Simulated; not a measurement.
# Te on Ti(0001), hcp start, 2x2 cell: photoemission fingerprints

Wanted: core-level shifts and unfolded surface bands for Te on Ti(0001), hcp start, 2x2 cell.

Program: an electronic-structure code. Level of theory: DFT, PBE, plane-wave PAW, default files, scalar-relativistic. Results are calculated unless marked as measured.

### 1. Starting point

The cell holds 4 atoms: 4 Ti. Its edges and angles: a = 2.940 Å, b = 2.940 Å, c = 21.975 Å, α = 90.0°, β = 90.0°, γ = 60.0°. It derives from Ti. Vacuum lies along c.

### 2. The clean face

The clean face is the reference for what the added atoms change.

The input, input.yaml:

```yaml
crystal:
  lattice:
    - [2.94, 0.0, 0.0]
    - [1.47, 2.5461146871, 0.0]
    - [0.0, 0.0, 21.975]
  atoms:
    - { symbol: Ti, position: [0.0, 0.0, 0.658703072] }
    - { symbol: Ti, position: [0.666666667, 0.666666667, 0.552901024] }
    - { symbol: Ti, position: [0.0, 0.0, 0.447098976] }
    - { symbol: Ti, position: [0.666666667, 0.666666667, 0.341296928] }
kpoints:
  mp_grid: { grid: [18, 18, 1] }
scf:
  occupations: { method: fermi_dirac, width: 0.05 }
  n_extra_bands: 12
hamiltonian:
  xc: pbe
  pseudopotentials: { kind: paw }
output:
  forces: true
  write_potential: true
  volumetric_format: []
  dos:
    projected: true
    de: 0.05
    e_range: [-30, 12]
    method: { smearing: { sigma: 0.1, scheme: gaussian } }
efield:
  axis: 3
  dipole_correction: true
relax:
  f_tol: 0.03
  max_steps: 50
  constraints: [{ sites: [2, 3] }]
```

Launch:

```console
$ dft run input.yaml --threads 8 --pin off --max-ram 20480MiB --backend cpu --events-out ev --progress --plain --runs-dir out
```

Numbers of over 12 decimals in the logs are rounded to 6 here.

Output:

```text
scf.n_extra_bands = 12 over 24 filled bands (N_el = 48.0): the run solves 36 bands
Engine: dft, aarch64-unknown-linux-gnu
Pseudopotentials: kind: paw
Pseudopotential: Ti, paw, valence charge 12, recommended cutoff 420 eV (normal), Ti.paw
Functional definition: PBE
  parameter kappa = 0.804
  parameter beta = 0.066725
  exchange = pbe_x(kappa = kappa, mu = beta*pi^2/3)
  correlation = pbe_c(beta = beta)
Crystal: 4 atoms, lattice volume = 164.496 Å³
Basis set: ecut = 420 eV, 3169 PW (Γ), exchange–correlation on 40×40×300 points (8 copies of the dense FFT grid, shifted against one another)
Bands: 36, of which v1, the nominal top of the filled ones, is band 24 counted from 1 (23 counted from 0)
Symmetry: 6 space group operations
k-points: 37 of 324 (time reversal used)
Non-local potential: Ti, projectors of the file, l = 0: 3, l = 1: 2, l = 2: 3, l = 3: 1
PAW form: soft (Blöchl's): semilocal exchange-correlation on the pseudo side does not see the compensation charge
PAW one-centre angular grid: Ti, 590 points (default); XC on 64 Gauss nodes
Initial density: superposition of atomic densities (neutral atoms: chi_scale 0, normalization atom), corrected by the library's trained network
Initial wavefunctions: pseudopotential atomic-orbital guess
Functional: x = pbe(κ = 0.804, μ = 0.219515), c = pbe(β = 0.066725)
SCF iter   1: F=—  HF=-9996.753415 eV  |F-HF|=—  |Δ(HF+E_count)|=         —  Δρ=7.39e-3  dr2=4.71e-1  ethr=1.77e-3  p=0.000 e·Å  D=1.28e-13 V/Å  ΔV_dip=-0.00 eV  dr2_dipole=6.08e-8  V_vac-E_F(+/−)=4.13/4.13 eV  ⟨swp⟩=6.5  Hψ=5694  notcnv=0  defer=11
efield: sawtooth ramp at fractional position 0.9500 (placed from the atoms, in the widest stretch of the axis that holds none; the zero of the levels goes with the place), width 0.1000; the density the first Hamiltonian is built on has a dipole p = 0.000 e·Å; the dipole correction subtracts the counter field D = 1.28e-13 V/Å, which shifts the + side's vacuum level by -0.00 eV against the − side's; the planar-averaged density in the ramp window peaks in size at 1.7e-4 e/Å³
preconditioner: auto → LDOS  [metal: Δε(μ)=0.007 eV  Ē_g=3.047 eV  σ=0.050 eV  W_gap=0.03  n_scr=14 (ndim 8)  ℏωp=11.6 eV  f_vac=0.495  D(μ)=8.64/eV (n_scr^D=98)  β→1.0]
SCF iter   2: F=—  HF=-9996.743258 eV  |F-HF|=—  |Δ(HF+E_count)|=   1.02e-2  Δρ=2.68e-3  dr2=3.00e-2  ethr=9.82e-4  p=-0.000 e·Å  D=-4.58e-5 V/Å  ΔV_dip=0.00 eV  dr2_dipole=7.87e-6  V_vac-E_F(+/−)=4.40/4.40 eV  ⟨swp⟩=2.0  Hψ=1845  notcnv=0  defer=31
SCF iter   3: F=—  HF=-9996.742978 eV  |F-HF|=—  |Δ(HF+E_count)|=   2.80e-4  Δρ=9.14e-4  dr2=3.90e-3  ethr=6.25e-5  p=-0.000 e·Å  D=-7.91e-6 V/Å  ΔV_dip=0.00 eV  dr2_dipole=1.12e-5  V_vac-E_F(+/−)=4.40/4.40 eV  ⟨swp⟩=2.1  Hψ=1927  notcnv=0  defer=52
SCF iter   4: F=—  HF=-9996.742847 eV  |F-HF|=—  |Δ(HF+E_count)|=   1.31e-4  Δρ=2.48e-4  dr2=1.25e-4  ethr=8.13e-6  p=-0.000 e·Å  D=-2.11e-5 V/Å  ΔV_dip=0.00 eV  dr2_dipole=8.02e-9  V_vac-E_F(+/−)=4.43/4.43 eV  ⟨swp⟩=2.0  Hψ=1555  notcnv=0  defer=48
SCF iter   5: F=—  HF=-9996.742906 eV  |F-HF|=—  |Δ(HF+E_count)|=   5.91e-5  Δρ=1.31e-4  dr2=5.36e-5  ethr=2.60e-7  p=0.000 e·Å  D=1.00e-5 V/Å  ΔV_dip=-0.00 eV  dr2_dipole=4.11e-7  V_vac-E_F(+/−)=4.45/4.45 eV  ⟨swp⟩=3.2  Hψ=2342  notcnv=0  defer=48
SCF iter   6: F=-9996.742905 eV  HF=-9996.742913 eV  |F-HF|=8.31e-6  |Δ(HF+E_count)|=   7.38e-6  Δρ=4.91e-5  dr2=1.25e-5  ethr=4.69e-8  p=0.000 e·Å  D=3.30e-6 V/Å  ΔV_dip=-0.00 eV  dr2_dipole=3.26e-8  V_vac-E_F(+/−)=4.46/4.46 eV  ⟨swp⟩=12.7  Hψ=9965  notcnv=0
SCF 1 converged in 6 iterations: F = -9996.742905 eV  dr2 = 1.25e-5
  greatest PAW one-centre occupation: 0.999 electrons in one spin orbital (limit 2), on the Ti atom at site 1 (counted from 0), in its partial waves of l = 0
relax step   1: F+E_penalty+E_count = -9996.74290490 eV  Δ(F+E_penalty+E_count) = +0.000e0 eV  max|allowed force component| = 7.012e-1 eV/Å  Δτ_max = 0.0000 Å  (6 SCF iters, dr2 threshold 2.25e-5 eV, accepted)
Initial density: handed on by an earlier stage of this run
Initial wavefunctions: those handed on with the density
SCF iter   1: F=—  HF=-9996.941476 eV  |F-HF|=—  |Δ(HF+E_count)|=         —  Δρ=1.61e-2  dr2=4.30e0  ethr=3.10e-3  p=0.000 e·Å  D=3.55e-6 V/Å  ΔV_dip=-0.00 eV  dr2_dipole=9.71e-1  V_vac-E_F(+/−)=4.48/4.48 eV  ⟨swp⟩=4.5  Hψ=3710  notcnv=0  defer=2
efield: sawtooth ramp at fractional position 0.9500 (handed on by an earlier solve), width 0.1000; the density the first Hamiltonian is built on has a dipole p = 0.000 e·Å; the dipole correction subtracts the counter field D = 3.55e-6 V/Å, which shifts the + side's vacuum level by -0.00 eV against the − side's; the planar-averaged density in the ramp window peaks in size at 1.4e-5 e/Å³
preconditioner: auto → LDOS  [metal: Δε(μ)=0.006 eV  Ē_g=3.138 eV  σ=0.050 eV  W_gap=0.03  n_scr=14 (ndim 8)  ℏωp=11.6 eV  f_vac=0.503  D(μ)=7.29/eV (n_scr^D=72)  β→1.0]
SCF iter   2: F=—  HF=-9996.822134 eV  |F-HF|=—  |Δ(HF+E_count)|=   1.19e-1  Δρ=8.09e-3  dr2=4.53e-1  ethr=3.10e-3  p=0.013 e·Å  D=1.38e-2 V/Å  ΔV_dip=-0.30 eV  dr2_dipole=5.73e-3  V_vac-E_F(+/−)=4.17/4.47 eV  ⟨swp⟩=2.0  Hψ=2274  notcnv=0  defer=43
SCF iter   3: F=—  HF=-9996.785850 eV  |F-HF|=—  |Δ(HF+E_count)|=   3.63e-2  Δρ=2.53e-3  dr2=6.08e-2  ethr=9.43e-4  p=0.006 e·Å  D=7.08e-3 V/Å  ΔV_dip=-0.16 eV  dr2_dipole=1.10e-2  V_vac-E_F(+/−)=4.33/4.48 eV  ⟨swp⟩=2.1  Hψ=1999  notcnv=0  defer=43
SCF iter   4: F=—  HF=-9996.781001 eV  |F-HF|=—  |Δ(HF+E_count)|=   4.85e-3  Δρ=8.99e-4  dr2=1.02e-2  ethr=1.27e-4  p=0.007 e·Å  D=7.43e-3 V/Å  ΔV_dip=-0.16 eV  dr2_dipole=3.84e-3  V_vac-E_F(+/−)=4.32/4.49 eV  ⟨swp⟩=2.1  Hψ=1990  notcnv=0  defer=43
SCF iter   5: F=—  HF=-9996.780998 eV  |F-HF|=—  |Δ(HF+E_count)|=   2.28e-6  Δρ=1.95e-4  dr2=1.81e-4  ethr=2.13e-5  p=0.007 e·Å  D=7.32e-3 V/Å  ΔV_dip=-0.16 eV  dr2_dipole=5.31e-5  V_vac-E_F(+/−)=4.33/4.49 eV  ⟨swp⟩=1.1  Hψ=1335  notcnv=0  defer=43
SCF iter   6: F=—  HF=-9996.781011 eV  |F-HF|=—  |Δ(HF+E_count)|=   1.26e-5  Δρ=7.77e-5  dr2=3.08e-5  ethr=3.76e-7  p=0.006 e·Å  D=7.14e-3 V/Å  ΔV_dip=-0.16 eV  dr2_dipole=6.00e-6  V_vac-E_F(+/−)=4.33/4.49 eV  ⟨swp⟩=2.0  Hψ=1610  notcnv=0  defer=43
SCF iter   7: F=-9996.781017 eV  HF=-9996.781017 eV  |F-HF|=1.08e-7  |Δ(HF+E_count)|=   6.52e-6  Δρ=2.86e-5  dr2=2.25e-6  ethr=6.40e-8  p=0.006 e·Å  D=7.01e-3 V/Å  ΔV_dip=-0.15 eV  dr2_dipole=4.69e-7  V_vac-E_F(+/−)=4.34/4.49 eV  ⟨swp⟩=14.6  Hψ=9975  notcnv=0
SCF 2 converged in 7 iterations: F = -9996.781017 eV  dr2 = 2.25e-6
  Residual-converged pass: ⟨swp⟩=1.0  Hψ=1480  notcnv=0  max |occ|·‖R‖ = 7.1e-9 eV (tolerance 1.0e-8 eV)  dr2=2.25e-6  dr2_onsite=5.09e-8  max |Δocc| = 2.2e-10
  greatest PAW one-centre occupation: 0.999 electrons in one spin orbital (limit 2), on the Ti atom at site 2 (counted from 0), in its partial waves of l = 0
relax step   2: F+E_penalty+E_count = -9996.78101737 eV  Δ(F+E_penalty+E_count) = -3.811e-2 eV  max|allowed force component| = 4.815e-1 eV/Å  Δτ_max = 0.1362 Å  (7 SCF iters, dr2 threshold 3.07e-5 eV, accepted)
iter 1 solved again at ethr=1.00e-3 eV; its pass at ethr=3.10e-3 eV (dr2=4.80e-1 eV) is discarded
SCF iter   1: F=—  HF=-9996.820018 eV  |F-HF|=—  |Δ(HF+E_count)|=         —  Δρ=5.96e-3  dr2=3.96e-1  ethr=1.00e-3  p=0.006 e·Å  D=7.01e-3 V/Å  ΔV_dip=-0.15 eV  dr2_dipole=6.13e-3  V_vac-E_F(+/−)=4.33/4.48 eV  ⟨swp⟩=1.0  Hψ=4421  notcnv=0  defer=38
efield: sawtooth ramp at fractional position 0.9500 (handed on by an earlier solve), width 0.1000; the density the first Hamiltonian is built on has a dipole p = 0.006 e·Å; the dipole correction subtracts the counter field D = 7.01e-3 V/Å, which shifts the + side's vacuum level by -0.15 eV against the − side's; the planar-averaged density in the ramp window peaks in size at 1.4e-5 e/Å³
preconditioner: auto → LDOS  [metal: Δε(μ)=0.017 eV  Ē_g=3.079 eV  σ=0.050 eV  W_gap=0.09  n_scr=14 (ndim 8)  ℏωp=11.6 eV  f_vac=0.498  D(μ)=8.29/eV (n_scr^D=98)  β→1.0]
SCF iter   2: F=—  HF=-9996.802399 eV  |F-HF|=—  |Δ(HF+E_count)|=   1.76e-2  Δρ=3.08e-3  dr2=6.95e-2  ethr=8.25e-4  p=0.002 e·Å  D=2.10e-3 V/Å  ΔV_dip=-0.05 eV  dr2_dipole=2.28e-4  V_vac-E_F(+/−)=4.45/4.50 eV  ⟨swp⟩=2.1  Hψ=1820  notcnv=0  defer=38
SCF iter   3: F=—  HF=-9996.799610 eV  |F-HF|=—  |Δ(HF+E_count)|=   2.79e-3  Δρ=8.66e-4  dr2=5.60e-3  ethr=1.45e-4  p=0.004 e·Å  D=3.96e-3 V/Å  ΔV_dip=-0.09 eV  dr2_dipole=5.02e-5  V_vac-E_F(+/−)=4.40/4.49 eV  ⟨swp⟩=2.0  Hψ=1965  notcnv=0  defer=41
SCF iter   4: F=—  HF=-9996.799240 eV  |F-HF|=—  |Δ(HF+E_count)|=   3.70e-4  Δρ=2.70e-4  dr2=2.30e-4  ethr=1.17e-5  p=0.003 e·Å  D=3.58e-3 V/Å  ΔV_dip=-0.08 eV  dr2_dipole=6.96e-7  V_vac-E_F(+/−)=4.41/4.49 eV  ⟨swp⟩=2.0  Hψ=1606  notcnv=0  defer=43
SCF iter   5: F=-9996.799253 eV  HF=-9996.799252 eV  |F-HF|=8.55e-7  |Δ(HF+E_count)|=   1.22e-5  Δρ=7.43e-5  dr2=1.18e-5  ethr=3.02e-8  p=0.003 e·Å  D=3.50e-3 V/Å  ΔV_dip=-0.08 eV  dr2_dipole=8.52e-7  V_vac-E_F(+/−)=4.41/4.49 eV  ⟨swp⟩=13.4  Hψ=11227  notcnv=0
SCF 3 converged in 5 iterations: F = -9996.799253 eV  dr2 = 1.18e-5
relax step   3: F+E_penalty+E_count = -9996.79925279 eV  Δ(F+E_penalty+E_count) = -1.824e-2 eV  max|allowed force component| = 8.403e-3 eV/Å  Δτ_max = 0.0668 Å  (5 SCF iters, dr2 threshold 1.45e-5 eV, accepted)
[...]
relax step   4: F+E_penalty+E_count = -9996.79926024 eV  Δ(F+E_penalty+E_count) = -7.451e-6 eV  max|allowed force component| = 6.557e-3 eV/Å  Δτ_max = 0.0000 Å  (5 SCF iters, accepted)
SCF iter   1: F=—  HF=-9996.799567 eV  |F-HF|=—  |Δ(HF+E_count)|=         —  Δρ=1.06e-3  dr2=2.18e-2  ethr=1.32e-4  p=0.003 e·Å  D=3.56e-3 V/Å  ΔV_dip=-0.08 eV  dr2_dipole=5.05e-3  V_vac-E_F(+/−)=4.41/4.48 eV  ⟨swp⟩=2.0  Hψ=2252  notcnv=0  defer=9
efield: sawtooth ramp at fractional position 0.9500 (handed on by an earlier solve), width 0.1000; the density the first Hamiltonian is built on has a dipole p = 0.003 e·Å; the dipole correction subtracts the counter field D = 3.56e-3 V/Å, which shifts the + side's vacuum level by -0.08 eV against the − side's; the planar-averaged density in the ramp window peaks in size at 1.4e-5 e/Å³
preconditioner: auto → LDOS  [metal: Δε(μ)=0.007 eV  Ē_g=3.087 eV  σ=0.050 eV  W_gap=0.04  n_scr=14 (ndim 8)  ℏωp=11.6 eV  f_vac=0.498  D(μ)=8.12/eV (n_scr^D=86)  β→1.0]
SCF iter   2: F=—  HF=-9996.799274 eV  |F-HF|=—  |Δ(HF+E_count)|=   2.93e-4  Δρ=3.37e-4  dr2=7.20e-4  ethr=4.54e-5  p=0.004 e·Å  D=3.91e-3 V/Å  ΔV_dip=-0.09 eV  dr2_dipole=1.98e-5  V_vac-E_F(+/−)=4.40/4.48 eV  ⟨swp⟩=1.0  Hψ=1628  notcnv=0  defer=9
SCF iter   3: F=—  HF=-9996.799271 eV  |F-HF|=—  |Δ(HF+E_count)|=   2.83e-6  Δρ=1.31e-4  dr2=1.15e-4  ethr=1.50e-6  p=0.003 e·Å  D=3.72e-3 V/Å  ΔV_dip=-0.08 eV  dr2_dipole=1.20e-5  V_vac-E_F(+/−)=4.40/4.48 eV  ⟨swp⟩=1.4  Hψ=1306  notcnv=0  defer=9
SCF iter   4: F=—  HF=-9996.799267 eV  |F-HF|=—  |Δ(HF+E_count)|=   4.55e-6  Δρ=1.56e-5  dr2=1.77e-6  ethr=2.39e-7  p=0.003 e·Å  D=3.68e-3 V/Å  ΔV_dip=-0.08 eV  dr2_dipole=2.08e-7  V_vac-E_F(+/−)=4.40/4.48 eV  ⟨swp⟩=2.0  Hψ=1463  notcnv=0  defer=9
SCF iter   5: F=—  HF=-9996.799270 eV  |F-HF|=—  |Δ(HF+E_count)|=   3.48e-6  Δρ=9.77e-6  dr2=8.44e-7  ethr=2.08e-10  p=0.003 e·Å  D=3.64e-3 V/Å  ΔV_dip=-0.08 eV  dr2_dipole=2.13e-7  V_vac-E_F(+/−)=4.40/4.48 eV  ⟨swp⟩=11.9  Hψ=8606  notcnv=0
SCF iter   6: F=-9996.799270 eV  HF=-9996.799270 eV  |F-HF|=7.42e-9  |Δ(HF+E_count)|=   1.40e-8  Δρ=2.67e-6  dr2=2.35e-8  ethr=2.08e-10  p=0.003 e·Å  D=3.61e-3 V/Å  ΔV_dip=-0.08 eV  dr2_dipole=5.50e-9  V_vac-E_F(+/−)=4.41/4.48 eV  ⟨swp⟩=8.6  Hψ=7912  notcnv=0
SCF 5 converged in 6 iterations: F = -9996.799270 eV  dr2 = 2.35e-8
relax step   5: F+E_penalty+E_count = -9996.79927011 eV  Δ(F+E_penalty+E_count) = -9.870e-6 eV  max|allowed force component| = 5.147e-3 eV/Å  Δτ_max = 0.0064 Å  (6 SCF iters, accepted)
NSCF: frozen V_eff on 37 k-points
the band table was solved once a step of the walk had ended and its energy, with any forces and stress, was formed, with the checks that follow a solve (6393 applications of the Hamiltonian). They found nothing against the state; the energy, forces and stress were not computed again (output.eigenvalues in the input reference)
WARN: The output density's exchange-correlation potential varies sharply where the density is thin. Do not read a vacuum level from v_tot or v_xc, or from such a field of the output density. On a cell that repeats whose density bears no net charge and no dipole along the vacuum's axis use v_es (v_loc + v_h of the components); under efield.dipole_correction with no amplitude use v_es + v_field, which holds any externa [...]
SCF converged after 6 iterations
Free energy (F): -9996.799270 eV
Harris-Foulkes:  -9996.799270 eV  (|F-HF|=7.42e-9)
Internal energy: -9996.733023 eV  (E = F + TS)
E sigma→0 (E₀):  -9996.766147 eV
Entropy (-TS):   -0.066247 eV (-16.562 meV/atom)
Fermi energy:    3.239086 eV
Dipole field:    D = 0.003496 V/Å  (p = 0.003178 e·Å, saw-weighted, corrected)
Work function:   Φ+ = 4.4068 eV   Φ− = 4.4836 eV
Levels:          The Fermi level and band energies are counted from a zero that moves with the ramp; work functions are not
--- Per-component energies (eV) ---
  E_band       = -1115.332013
  E_kinetic    = 1086.479503
  E_local      = -38554.865549  (includes V_loc(G=0)·N_el)
  E_nonlocal   = 34.203734
  E_hartree    = 18743.723741
  E_xc         = -387.284996
  E_vxc        = -484.237307  (∫ρ·V_xc dr)
  E_paw        = -4190.839468  (= ΣΔE_a)
  E_vpaw       = -684.380514  (= ΣTr[D̂ρ^β])
  E_aug_tail   = 0.000476  (compensation charges beyond the density's cutoff)
  E_efield     = 0.000006  (sawtooth field / dipole correction)
  E_vefield    = -0.000485  (∫n·V_field dr)
  E_ewald      = 13271.849529
  E_smearing   = -0.066247  (= −TS)
  E_closure    = 0.000000  (closes the sum)
  Σ components = -9996.799270   (vs F -9996.799270, Δ=0.00e0)
--- Forces (eV/Å), atoms counted from 1 ---
  atom   1  Ti    -0.00000000     0.00000000     0.00145687
  atom   2  Ti     0.00000000     0.00000000     0.00514666
  atom   3  Ti    -0.00000000     0.00000000    -0.61537126
  atom   4  Ti     0.00000000     0.00000000     0.60872952
  max |Σ_I F_I| component: 3.82e-5 eV/Å
--- Band table (eV; the first three rows and the last of 37) ---
  k-point 0: bands = [... 20 lower, 2.9799, 3.2280, 3.6801, 3.7355, 3.8833, 3.8833, 3.9562, 3.9562, ... 8 higher]
  k-point 1: bands = [... 20 lower, 2.9535, 3.2194, 3.5882, 3.6563, 3.8493, 3.9308, 3.9316, 4.0074, ... 8 higher]
  k-point 2: bands = [... 20 lower, 2.8570, 3.1426, 3.3605, 3.5544, 3.6995, 3.8114, 4.0037, 4.0618, ... 8 higher]
  k-point 36: bands = [... 20 lower, 2.0654, 2.4456, 2.5173, 3.1842, 3.1915, 3.3226, 3.3631, 3.5119, ... 8 higher]
--- Relaxed structure (5 steps of the walk, 5 accepted, 0 SCFs on fresh bases) ---
  F+E_penalty+E_count = -9996.79927011 eV   max|allowed force component| = 5.147e-3 eV/Å
  atoms:
    - { symbol: Ti, position: [0, 0, 0.655254] }
    - { symbol: Ti, position: [0.666667, 0.666667, 0.556889] }
    - { symbol: Ti, position: [0.0, 0.0, 0.447098976] }
    - { symbol: Ti, position: [0.666667, 0.666667, 0.341297] }
```

Elapsed: 11 s, on 8 threads of Arm Neoverse V2, shared host; peak memory 0.61 GiB.

The steps of the relaxation:

```tsv
step	energy less that of the first step (eV)	largest force component (eV/Å)
1	0.0000	0.7012
2	-0.0381	0.4815
3	-0.0563	0.0084
4	-0.0564	0.0066
5	-0.0564	0.0051
```

The run keeps the 6 symmetry operations that it works with, so distortions that break them were not tested.

The atoms that moved most (Å):

```tsv
atom	dx	dy	dz	length
Ti2	0.000	0.000	0.088	0.088
Ti1	0.000	0.000	-0.076	0.076
```

Final coordinates:

```xyz
4
Lattice="2.9400 0.0000 0.0000 1.4700 2.5461 0.0000 0.0000 0.0000 21.9750" Properties=species:S:1:pos:R:3
Ti    0.0000    0.0000   14.3992
Ti    2.9400    1.6974   12.2376
Ti    0.0000    0.0000    9.8250
Ti    2.9400    1.6974    7.5000
```

Numbers from this step:

| Item | Value |
| --- | --- |
| free energy | -9996.7993 eV |
| energy at zero smearing | -9996.7661 eV |
| smearing term TS | 0.06625 eV |
| Fermi energy | 3.239 eV |
| symmetry operations | 6 |
| zero of energy | Fermi level |
| share of occupied states in no projected shell | 0.0327 of the occupied states in the window |
| DOS at the Fermi level | 8.185 states/eV/cell |
| work function, upper face | 4.405 eV |
| work function, lower face | 4.484 eV |

From the Fermi level. Planar mean, electrostatic potential against z:

```tsv
z (Å)	planar mean, electrostatic potential (eV)
0.0	4.44
0.5	4.46
1.0	4.48
1.5	4.48
2.0	4.48
2.5	4.48
3.0	4.48
3.5	4.48
4.0	4.46
4.5	4.41
5.0	4.26
5.5	3.82
6.0	2.57
6.5	-0.842
7.0	-8.93
7.5	-12.8
8.0	-8.35
8.5	-0.828
9.0	-2.84
9.5	-10.8
10.0	-12.1
10.5	-5.41
11.0	-0.0614
11.5	-4.30
12.0	-11.7
12.5	-11.3
13.0	-4.10
13.5	-2.36
14.0	-9.87
14.5	-12.7
15.0	-7.27
15.5	0.123
16.0	2.86
16.5	3.88
17.0	4.23
17.5	4.35
18.0	4.39
18.5	4.40
19.0	4.40
19.5	4.40
20.0	4.41
20.5	4.41
21.0	4.41
21.5	4.43
```

The spectra weight each projected shell by its atomic cross section (Dirac–Hartree–Slater) and angular factor, for linear light with the analyser at 54.7° from the polarisation. Broadening, on top of any smearing of the DOS itself: a Gaussian of 0.6 eV and a Lorentzian of 0.05 eV plus 0.05 times the binding energy (full widths), Fermi edge at 300 K. Each atom is damped by exp[−depth/(λ cos θ)], θ = 0° from the normal, λ from the universal curve. Curves are cut 10 eV under the photon energy, above any shell that the free atom's threshold puts out of reach, or at the lower edge of the window: 7.5 eV at 21.2 eV, 7.5 eV at 40.8 eV, 7.5 eV at 60 eV, 7.5 eV at 1486.7 eV and 7.5 eV at 5414.7 eV. Dipole terms alone, which is rough above 3 keV; no background, satellites or final-state effects.

How the area divides among the shells (%):

```tsv
shell	21.2 eV	40.8 eV	60 eV	1486.7 eV	5414.7 eV
Ti 4s	1.0	1.0	1.1	42.8	88.7
Ti 4p*	0.1	0.0	0.1	1.8	1.3
Ti 3d	98.9	99.0	98.8	55.4	9.9
```

At the Fermi level the DOS is 8.18 states/eV a cell, and on the broadened curves Ti 3d holds 85 % of the total there.

(Continued in part 2 of 4.)

[Logs are printed without paths, hosts, clocks, repeated set-up lines and the standing remarks that a program may print on its own settings, such as how far it seeks lower states.]

[Hosts, paths, dates, database ids (printed as entryN), source tags and the programs' standing remarks are cut or masked in the printed files.]

[Maps of the electrostatic potential energy from the program leave out the sawtooth potential of an applied field or a dipole correction, so their vacuum need not be flat; work functions include it.]
